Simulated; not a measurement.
Computed results, one entry a study.

**PbS (model cell, started as wurtzite): the cell at rest**

It takes space group P6_3/mmc (No. 194, hexagonal). Conventional cell: a = 4.946 Å, b = 4.946 Å, c = 5.933 Å, α = 90.00°, β = 90.00°, γ = 120.00°. Pb has 5 S at 2.86 to 2.97 Å nearest. Nearest to S lie 5 Pb at 2.86 to 2.97 Å. Farther neighbours and most contacts between anions are not listed.

* method: DFT PBEsol, scalar-relativistic, plane waves, PAW; PAW set soft_1
* program: unnamed code
* settings of one run: cutoff 420 eV, 6×6×4 k-mesh, fixed occupations, PAW set soft 1
* cost: 4 runs, 26 s in all on 4 threads of Intel Xeon Platinum 8488C (Sapphire Rapids), shared host (the runs of this entry)
* notes: The structure was built from a prototype and need not be the compound’s stable phase. The relaxed cell left the space group of the starting entry, even within 0.1 Å, so it may not be the phase that the entry, or a measurement on it, describes. Spin-orbit coupling is left out, which can matter for the heavy elements here. The PAW files were made for PBE and serve the other functionals too. The starting cell was built on a prototype and not taken from a measurement, so the phase need not exist.
* space group after relaxation (within 0.01 Å): P6_3/mmc
* lattice constant a: 4.946 Å
* lattice constant b: 4.946 Å
* lattice constant c: 5.933 Å
* volume per atom: 31.4 Å³
* gap on the k-mesh: 1.29 eV

The largest force component left is 0.032 meV/Å and the pressure is 0.001 GPa, within the tolerances set. The cell now holds 31.42 Å³/atom. Within 0.01 Å the structure now has space group P6_3/mmc, not the P6_3mc of the start. The relaxation keeps the symmetry of its start, so it says nothing on stability against lower symmetry.

[Hosts, paths, dates, database ids (printed as entryN), source tags and the programs' standing remarks are cut or masked in the printed files.]
